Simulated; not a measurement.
# 1T-CrSe2 monolayer in a perpendicular field, part 2 of 2

What dipole does a perpendicular field induce in the 1T-CrSe2 monolayer? A positive field points along +c.

Plane-wave DFT, PBE+U-D3(BJ), built-in PAW (set soft_1); PAW set soft_1 (the session's first sound run).

So far. Step 8 (Atoms held, field -0.25 V/Å): The dipole is -0.0761 e·Å.

**9. Response, atoms held**

This step: plane-wave DFT, PBE+U-D3(BJ), built-in PAW (set soft_1); response to a field along the normal, atoms held; PAW set soft_1.

The dipoles give the slope, and the difference of two potentials shows where the field is screened.

Numbers from this step:

```
equivalent conductor thickness p/(ε₀AE) : 5.407 Å
distance between the outer atoms        : 3.158 Å
```

Table of dipole of the cell by applied field:

```
applied field (V/Å)  dipole of the cell (e·Å)
             -0.250                   -0.0761
             -0.030                  -0.00913
              0.000                   -1.2e-7
              0.030                   0.00913
              0.150                    0.0457
              0.250                    0.0761
```

The total moment stays at 2.54 μB for applied field from -0.25 to 0.25 V/Å.

Local field over the applied field, running mean. From the potentials at -0.03 and 0.03 V/Å; running mean over 2.5 Å. Table of local field over applied field by z:

```
z (Å)  local field over applied field
  4.5                           0.999
  5.0                           0.996
  5.5                           0.987
  6.0                           0.964
  6.5                           0.906
  7.0                           0.790
  7.5                           0.629
  8.0                           0.451
  8.5                           0.277
  9.0                           0.138
  9.5                          0.0654
 10.0                          0.0366
 10.5                          0.0220
 11.0                          0.0302
 11.5                          0.0539
 12.0                           0.108
 12.5                           0.226
 13.0                           0.395
 13.5                           0.573
 14.0                           0.743
 14.5                           0.876
 15.0                           0.950
 15.5                           0.982
 16.0                           0.994
 16.5                           0.998
 17.0                           0.999
```

Electrons, planar mean, per unit field. Induced electron density against z:

```
z (Å)  induced electron density (e/Å³ per V/Å)
 4.11                                   2.0e-6
 4.55                                   6.1e-6
 5.00                                   1.7e-5
 5.44                                   4.8e-5
 5.88                                   1.3e-4
 6.32                                   3.3e-4
 6.76                                   7.8e-4
 7.20                                  0.00171
 7.64                                  0.00309
 8.08                                  0.00353
 8.52                                  0.00152
 8.96                                   7.8e-4
 9.40                                   7.8e-4
 9.84                                  -4.2e-4
10.29                                  -5.7e-4
10.87                                   5.7e-4
11.31                                   4.2e-4
11.75                                  -7.8e-4
12.20                                  -7.8e-4
12.64                                 -0.00152
13.08                                 -0.00353
13.52                                 -0.00309
13.96                                 -0.00171
14.40                                  -7.8e-4
14.84                                  -3.3e-4
15.28                                  -1.3e-4
15.72                                  -4.8e-5
16.16                                  -1.7e-5
16.60                                  -6.1e-6
17.04                                  -2.0e-6
```

By hand: between -0.03 and 0.03 V/Å the dipole changes by 0.01827 e·Å, a slope of 0.3044 e·Å²/V. A perfect conductor of thickness t has p = ε₀AEt, so t = 180.95 × 0.3044 / 10.189 = 5.41 Å (e/ε₀ = 180.95 V·Å, A in Å²).

The induced dipole is that of a conductor 5.41 Å thick.

**10. Relaxing in the field, field 0.1 V/Å**

This step: plane-wave DFT, PBE+U-D3(BJ), built-in PAW (set soft_1); PAW set soft_1.

Now the atoms may follow the field. A weak field makes forces of meV/Å to tens of meV/Å, so the force tolerance is set well below the usual one.

Input file input.yaml:

```yaml
crystal:
  lattice:
    - [3.4299980338, 0.0, 0.0]
    - [-1.7149990169, 2.9704654322, 0.0]
    - [0.0, 0.0, 21.1581974096]
  atoms:
    - { symbol: Se, position: [0.6666666667, 0.3333333333, 0.4253670493], spin: -0.26 }
    - { symbol: Cr, position: [0.0, 0.0, 0.5], spin: 2.99 }
    - { symbol: Se, position: [0.3333333333, 0.6666666667, 0.5746329507], spin: -0.26 }
magnetization:
  spin_polarized: true
kpoints:
  mp_grid: { grid: [12, 12, 1] }
hamiltonian:
  xc: pbe
  dispersion: d3bj
  hubbard: { sites: [{ species: Cr, l: d, u_eff: 3.0 }] }
  pseudopotentials: { kind: paw, paw: { folder: soft_1 } }
scf:
  occupations: { method: fermi_dirac, width: 0.02585 }
  convergence: { dr2_threshold: 1.0e-10 }
efield:
  axis: 3
  dipole_correction: true
  ramp_position: 0.948
  ramp_width: 0.104
  amplitude: 0.1
relax:
  f_tol: 0.001
  max_steps: 60
output:
  write_potential: true
  write_density: true
  volumetric_format: npy
```

Command:

```bash
$ dft run input.yaml --threads 4 --pin off --max-ram 6144MiB --backend cpu --events-out ev --progress --plain --runs-dir out
```

Elapsed: 35 s, on 4 threads of Arm Neoverse V1, shared host; peak memory 0.66 GiB.

Hardly anything moved in the relaxation; the energy changed by under 0.2 meV an atom.

This step gave:

| Item | Value |
| --- | --- |
| energy at zero smearing | -14316.1320 eV |
| total moment | 2.581 μB |
| site moments | -0.2556, 2.990, -0.2562 μB |
| dipole along the normal | 0.03046 e·Å |

The relaxation took 5 steps and lowered the energy by 1.8e-7 eV; the largest force on the free atoms ends at 4.8e-4 eV/Å.

The dipole is 0.0305 e·Å.

**11. Relaxing in the field, field -0.1 V/Å**

The opposite sign, again from the field-free geometry; the difference of the two cancels what relaxes without a field.

input.yaml: that of step 10 with these lines changed.

```diff
@@ -26,3 +26,3 @@
   ramp_width: 0.104
-  amplitude: 0.1
+  amplitude: -0.1
 relax:
```

Run time: 37 s. Hardware: 4 threads; peak memory 0.67 GiB.

Hardly anything moved in the relaxation; the energy changed by under 0.2 meV an atom.

This step gave:

```yaml
site_moments: -0.2562, 2.990, -0.2556 μB
dipole_along_the_normal: -0.03046 e·Å
```

The relaxation took 5 steps and lowered the energy by 1.8e-7 eV; the largest force on the free atoms ends at 4.8e-4 eV/Å.

The dipole is -0.0305 e·Å.

**12. Response, atoms relaxed**

This step: plane-wave DFT, PBE+U-D3(BJ), built-in PAW (set soft_1); response to a field along the normal, atoms relaxed; PAW set soft_1.

The same analysis on the two relaxed runs holds the ionic part too; their mesh is coarser, so small differences from the held value can come from that.

Numbers from this step:

* equivalent conductor thickness p/(ε₀AE): 5.410 Å

The dipole of the cell by applied field:

```
applied field (V/Å)  dipole of the cell (e·Å)
            -0.1000                   -0.0305
             0.1000                    0.0305
```

The total moment stays at 2.58 μB for applied field from -0.1 to 0.1 V/Å.

Local field over the applied field, running mean. From the potentials at -0.1 and 0.1 V/Å; running mean over 2.5 Å. Table of local field over applied field by z:

```
z (Å)  local field over applied field
 4.11                           0.999
 4.41                           0.999
 4.85                           0.997
 5.14                           0.994
 5.58                           0.985
 5.88                           0.972
 6.17                           0.949
 6.61                           0.885
 6.91                           0.815
 7.20                           0.729
 7.64                           0.580
 7.93                           0.475
 8.38                           0.323
 8.67                           0.229
 8.96                           0.148
 9.40                          0.0747
 9.70                          0.0485
 9.99                          0.0296
10.43                          0.0190
10.73                          0.0190
11.17                          0.0296
11.46                          0.0485
11.75                          0.0747
12.20                           0.148
12.49                           0.229
12.78                           0.323
13.22                           0.475
13.52                           0.580
13.96                           0.729
14.25                           0.815
14.55                           0.885
14.99                           0.949
15.28                           0.972
15.57                           0.985
16.02                           0.994
16.31                           0.997
16.75                           0.999
17.04                           0.999
```

The induced electron density oscillates, so the rows of the table below give means over windows of 0.5 Å about each position, cut where the curve ends. Its maxima inside the range that stand out by 2 % of the span (Å: e/Å³ per V/Å): 7.93: 0.00377, 8.82: 0.00299, 9.55: -6.3e-5, 10.87: 0.00292, 11.90: 0.00139, 12.64: -0.00224. Its minima: 8.52: 0.00224, 9.26: -0.00139, 10.29: -0.00292, 11.61: 6.3e-5, 12.34: -0.00299, 13.22: -0.00377.

Electrons, planar mean, per unit field. Induced electron density against z; means over each step:

```
z (Å)  induced electron density (e/Å³ per V/Å)
  4.5                                   5.9e-6
  5.0                                   1.9e-5
  5.5                                   6.0e-5
  6.0                                   1.8e-4
  6.5                                   4.9e-4
  7.0                                  0.00127
  7.5                                  0.00267
  8.0                                  0.00356
  8.5                                  0.00262
  9.0                                   7.4e-4
  9.5                                  -5.2e-4
 10.0                                 -0.00205
 10.5                                  -8.0e-4
 11.0                                  0.00248
 11.5                                   6.0e-4
 12.0                                   3.3e-4
 12.5                                 -0.00251
 13.0                                 -0.00332
 13.5                                 -0.00313
 14.0                                 -0.00166
 14.5                                  -6.7e-4
 15.0                                  -2.5e-4
 15.5                                  -8.6e-5
 16.0                                  -2.7e-5
 16.5                                  -8.6e-6
 17.0                                  -3.1e-6
```

The induced dipole is that of a conductor 5.41 Å thick.

**13. Varying the input**

This step: plane-wave DFT, PBE+U-D3(BJ), built-in PAW (set soft_1).

An input spoilt on purpose, to show how the run answers: it repeats the earlier run at 0.03 V/Å with efield.ramp_position from 0.97 to 0.475, and scf.max_iter set to 60.

input.yaml, the sections that differ from step 11:

```yaml
kpoints:
  mp_grid: { grid: [18, 18, 1] }
  band_path:
    path: [[0, 0, 0], [0.5, 0, 0], [0.33333333, 0.33333333, 0], [0, 0, 0]]
    npoints: 16
scf:
  occupations: { method: fermi_dirac, width: 0.02585 }
  convergence: { dr2_threshold: 1.0e-10 }
  max_iter: 60
efield:
  axis: 3
  dipole_correction: true
  ramp_position: 0.475
  ramp_width: 0.06
  amplitude: 0.03
# crystal, magnetization, hamiltonian, output: as in step 11
# relax: removed
```

Run time: 0.54 s. Hardware: 4 threads; peak memory 0.47 GiB.

The program refused the input before any cycle.

The program's message: “Error: efield: ion 1 (Cr) at fractional coordinate 0.5000 along the field axis lies inside the sawtooth ramp with 2 of the planes that the density is read on at each end, [0.4611, 0.5489] — the ramp m …”

The fault put into the input: the ramp among the atoms.

**14. The same run with other settings**

This step: plane-wave DFT, PBE+U-D3(BJ), built-in PAW (set soft_1), but for the change named below.

Another changed input: it repeats the earlier run at 0.03 V/Å with scf.algorithm to density_mixing and hamiltonian.dispersion from d3bj to d3bjatm.

input.yaml: that of step 13 with these lines changed.

```diff
@@ -18,3 +18,3 @@
   xc: pbe
-  dispersion: d3bj
+  dispersion: d3bjatm
   hubbard: { sites: [{ species: Cr, l: d, u_eff: 3.0 }] }
@@ -24,3 +24,3 @@
   convergence: { dr2_threshold: 1.0e-10 }
-  max_iter: 60
+  algorithm: density_mixing
 efield:
@@ -28,3 +28,3 @@
   dipole_correction: true
-  ramp_position: 0.475
+  ramp_position: 0.97
   ramp_width: 0.06
```

Wall time 30 s (4 threads); peak memory 0.89 GiB; 1.9 min of CPU time.

Numbers from this step:

```
energy at zero smearing : -14316.1204 eV
total moment            : 2.543 μB
site moments            : -0.2671, 2.988, -0.2673 μB
dipole along the normal : 0.009136 e·Å
```

Deep bands are left out, so band numbers here count from the lowest band kept and differ from the log's. The electronic bands at the labelled points (eV, zero at the Fermi level; # counts the bands kept):

```
  point  up #6  up #7  up #8  up #9  down #3  down #4  down #5  down #6
      Γ  -1.39  -0.92   1.53   1.53    -0.57    -0.57     1.17     1.17
halfway  -1.70  -0.59  -0.18   0.87    -1.95    -0.78    -0.74     0.13
      M  -1.38  -1.25  -0.88  -0.25    -1.62    -1.48    -1.05    -0.48
halfway  -1.85  -1.10  -0.76  -0.49    -1.89    -1.69    -1.48    -1.41
      K  -2.13  -1.34  -0.62  -0.62    -3.26    -2.51    -1.43    -1.42
halfway  -1.66  -0.74  -0.19   0.34    -2.20    -1.12    -0.89    -0.50
      Γ  -1.39  -0.92   1.53   1.53    -0.57    -0.57     1.17     1.17
```

```
                     quantity  this run  earlier run  difference
dipole along the normal (e·Å)  0.009136     0.009133      3.2e-6
            total moment (μB)     2.543        2.543     -2.2e-7
```

Nothing in the table moves by 0.01 in its unit (for the dipole 0.5 % and 5e-5 e·Å).

**15. What came out**

```
gap without field                             : none
work function, upper face                     : 6.00 eV
equivalent conductor thickness, atoms held    : 5.41 Å
equivalent conductor thickness, atoms relaxed : 5.41 Å
```

What this shows: The induced dipole equals that of a perfect conductor 5.41 Å thick, while the outer atoms lie 3.16 Å apart. There is no gap over 0.03 eV, with or without the field. The magnetic order is the one reached from the typed start; other orders were not compared. Spin-orbit coupling is left out.

[Logs are printed without paths, hosts, clocks, repeated set-up lines and the standing remarks that a program may print on its own settings, such as how far it seeks lower states.]

[Hosts, paths, dates, database ids (printed as entryN), source tags and the programs' standing remarks are cut or masked in the printed files.]

[Maps of the electrostatic potential energy from the program leave out the sawtooth potential of an applied field or a dipole correction, so their vacuum need not be flat; planar profiles and work functions include it.]
